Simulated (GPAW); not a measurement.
# Magnetic state of 1 ML Cr on Ru(0001), fcc site, 3 substrate layers from several starts

Wanted: the moments of 1 ML Cr on Ru(0001), fcc site, 3 substrate layers and the energy of each order that was tried.

Calculated with GPAW 26.7.0; PBE; plane waves with GPAW's PAW setups, scalar-relativistic.

Most raw output is cut from this account.

### 1. The structure

The cell holds 4 atoms: 3 Ru and 1 Cr. Its edges and angles: a = 2.706 Å, b = 2.706 Å, c = 20.401 Å, α = 90.0°, β = 90.0°, γ = 120.0°. pseudomorphic film on the substrate's lattice, hard-sphere layer spacings, unrelaxed, 14 A of vacuum. Vacuum lies along c.

### 2. Run 1 (ferro +)

The parallel start comes first: it fits the smallest cell, keeps the most symmetry and shows whether parallel moments form.

File order1.py:

```python
import json
import numpy as np
from ase import Atoms
from ase.parallel import paropen, parprint
from gpaw import GPAW

atoms = Atoms(['Ru', 'Ru', 'Ru', 'Cr'],
    cell=[[2.7058, 0.0, 0.0],
         [-1.3529, 2.343292, 0.0],
         [0.0, 0.0, 20.401266]],
    scaled_positions=[[0.0, 0.0, 0.343116],
         [0.666667, 0.333333, 0.448058],
         [0.0, 0.0, 0.553],
         [0.333333, 0.666667, 0.656884]],
    pbc=True,
    magmoms=[0.0, 0.0, 0.0, 2.5])
atoms.calc = GPAW(mode={'name': 'pw', 'ecut': 500},
    xc='PBE',
    kpts={'size': (14, 14, 1), 'gamma': True},
    occupations={'name': 'fermi-dirac', 'width': 0.05},
    convergence={'density': 1e-05, 'energy': 1e-05},
    maxiter=250,
    symmetry={'tolerance': 1e-4},
    txt='order1.txt')
e = atoms.get_potential_energy(force_consistent=True)
res = {'free_energy': e, 'energy_sigma0': atoms.get_potential_energy(), 'fermi_energy': atoms.calc.get_fermi_level()}
res['moments'] = atoms.get_magnetic_moments().tolist()
res['total'] = atoms.get_magnetic_moment()
parprint('site moments (muB):', np.round(res['moments'], 3))
parprint(f"total moment: {res['total']:.3f} muB")
parprint(f'free energy: {e:.6f} eV')
atoms.calc.write('order1.gpw')
with paropen('results.json', 'w') as f:
    json.dump(res, f)
```

The run is started by

```
$ OMP_NUM_THREADS=1 mpirun -n 4 gpaw python order1.py > order1.log
```

The job ended after 2.5 min (4 MPI ranks of Arm Neoverse V1, shared host; peak memory 0.94 GiB; 9.9 min of CPU time).

Spin moment in the augmentation sphere by atom:

| atom | spin moment in the augmentation sphere (μB) |
| --- | --- |
| Ru1 | 0.0000 |
| Ru2 | -0.0001 |
| Ru3 | 0.0000 |
| Cr4 | -0.0001 |

Read from the output:

* final state: non-magnetic

After 59 cycles the seed has died away: no moment is left.

### 3. Order 2, typed as antiferro q=(0,1/2,0) +-

An opposed order shows whether the pairs that it reverses prefer unlike signs.

The cell is doubled to 8 atoms to hold this order. Its mesh is chosen so that both cells sample the same points.

File order2.py:

```python
import json
import numpy as np
from ase import Atoms
from ase.parallel import paropen, parprint
from gpaw import GPAW

atoms = Atoms(['Ru', 'Ru', 'Ru', 'Ru', 'Ru', 'Ru', 'Cr', 'Cr'],
    cell=[[2.7058, 0.0, 0.0],
         [-2.7058, 4.686584, 0.0],
         [0.0, 0.0, 20.401266]],
    scaled_positions=[[0.0, 0.0, 0.343116],
         [0.0, 0.5, 0.343116],
         [0.666667, 0.1666665, 0.448058],
         [0.666667, 0.6666665, 0.448058],
         [0.0, 0.0, 0.553],
         [0.0, 0.5, 0.553],
         [0.333333, 0.3333335, 0.656884],
         [0.333333, 0.8333335, 0.656884]],
    pbc=True,
    magmoms=[0.0, 0.0, 0.0, 0.0, 0.0, 0.0, 2.5, -2.5])
atoms.calc = GPAW(mode={'name': 'pw', 'ecut': 500},
    xc='PBE',
    kpts={'size': (14, 7, 1), 'gamma': True},
    occupations={'name': 'fermi-dirac', 'width': 0.05},
    convergence={'density': 1e-05, 'energy': 1e-05},
    maxiter=250,
    symmetry={'tolerance': 1e-4},
    txt='order2.txt')
e = atoms.get_potential_energy(force_consistent=True)
res = {'free_energy': e, 'energy_sigma0': atoms.get_potential_energy(), 'fermi_energy': atoms.calc.get_fermi_level()}
res['moments'] = atoms.get_magnetic_moments().tolist()
res['total'] = atoms.get_magnetic_moment()
parprint('site moments (muB):', np.round(res['moments'], 3))
parprint(f"total moment: {res['total']:.3f} muB")
parprint(f'free energy: {e:.6f} eV')
atoms.calc.write('order2.gpw')
with paropen('results.json', 'w') as f:
    json.dump(res, f)
```

The run is started by

```
$ OMP_NUM_THREADS=1 mpirun -n 4 gpaw python order2.py > order2.log
```

The job ended after 18 min (4 MPI ranks; peak memory 1.9 GiB; 73 min of CPU time).

Spin moment in the augmentation sphere by atom:

| atom | spin moment in the augmentation sphere (μB) |
| --- | --- |
| Ru1 | 0.03 |
| Ru2 | -0.03 |
| Ru3 | -0.09 |
| Ru4 | 0.09 |
| Ru5 | 0.05 |
| Ru6 | -0.05 |
| Cr7 | 2.68 |
| Cr8 | -2.68 |

Read from the output:

```
magnetization : 0 μB
final state   : antiferromagnetic
```

It lies 281 meV a seeded atom under the first start, and its largest moment is 2.68 μB against 1.1e-4 μB.

### 4. Run 3 (no spin polarisation)

A run without seeds gives the energy of the state without moments.

File nospin.py:

```python
import json
import numpy as np
from ase import Atoms
from ase.parallel import paropen, parprint
from gpaw import GPAW

atoms = Atoms(['Ru', 'Ru', 'Ru', 'Cr'],
    cell=[[2.7058, 0.0, 0.0],
         [-1.3529, 2.343292, 0.0],
         [0.0, 0.0, 20.401266]],
    scaled_positions=[[0.0, 0.0, 0.343116],
         [0.666667, 0.333333, 0.448058],
         [0.0, 0.0, 0.553],
         [0.333333, 0.666667, 0.656884]],
    pbc=True)
atoms.calc = GPAW(mode={'name': 'pw', 'ecut': 500},
    xc='PBE',
    kpts={'size': (14, 14, 1), 'gamma': True},
    occupations={'name': 'fermi-dirac', 'width': 0.05},
    convergence={'density': 1e-05, 'energy': 1e-05},
    maxiter=250,
    symmetry={'tolerance': 1e-4},
    txt='nospin.txt')
e = atoms.get_potential_energy(force_consistent=True)
res = {'free_energy': e, 'energy_sigma0': atoms.get_potential_energy(), 'fermi_energy': atoms.calc.get_fermi_level()}
parprint(f'free energy: {e:.6f} eV')
atoms.calc.write('nospin.gpw')
with paropen('results.json', 'w') as f:
    json.dump(res, f)
```

The run is started by

```
$ OMP_NUM_THREADS=1 mpirun -n 4 gpaw python nospin.py > nospin.log
```

Wall time 32 s (4 MPI ranks); peak memory 0.82 GiB; 2.1 min of CPU time.

Read from the output:

```
final state : non-magnetic (no spin polarisation)
```

It ends in the same state without moments as the first start; the 4.3e-7 meV between them is numerical noise.

### 5. The states side by side

These are free energies at a smearing of 0.05 eV, so its entropy term is in the differences. They are divided by the number of seeded atoms, so that cells of unlike size compare. Wavevectors q in the names are fractions of the reciprocal vectors of the first run's cell.

Orders:

| start | final state | typed order kept | energy over the lowest (meV a seeded atom) | largest site moment (μB) | net moment (μB a primitive cell) | mesh matched | CPU time (s) |
| --- | --- | --- | --- | --- | --- | --- | --- |
| ferro + | non-magnetic | no | 280.8 | 1.06e-4 | 2.11e-4 | yes | 595.5 |
| antiferro q=(0,1/2,0) +- | antiferromagnetic | yes | 0 | 2.679 | 0 | yes | 4405 |
| no spin polarisation | non-magnetic | - | 280.8 | 0 | 0 | yes | 127.3 |

### 6. Outcome

```json
{
  "lowest state found": "antiferromagnetic (typed antiferro q=(0,1/2,0) +-)",
  "largest site moment": "2.68 μB",
  "next state": "non-magnetic, 281 meV a seeded atom higher",
  "energy gained by spin polarisation": "281 meV a seeded atom"
}
```

The lowest state found is antiferromagnetic, reached from the start antiferro q=(0,1/2,0) +-, with moments up to 2.68 μB. 1 start left the typed pattern (a sign turned or a seeded moment died), so such an energy belongs to the state reached, not the one typed. This is the lowest of 3 finished starts, no proof of the ground state.

[Logs and program files are shortened in this print: banners, set-up blocks, solver, clock and traceback lines can be left out without a mark of their own.]

[Logs are printed without paths, hosts, clocks, repeated set-up lines and the standing remarks that a program may print on its own settings, such as how far it seeks lower states.]

[Hosts, paths, dates, database ids (printed as entryN), source tags and the programs' standing remarks are cut or masked in the printed files.]

[Where a cell is said to come from a database of computed structures, the database is the Materials Project.]
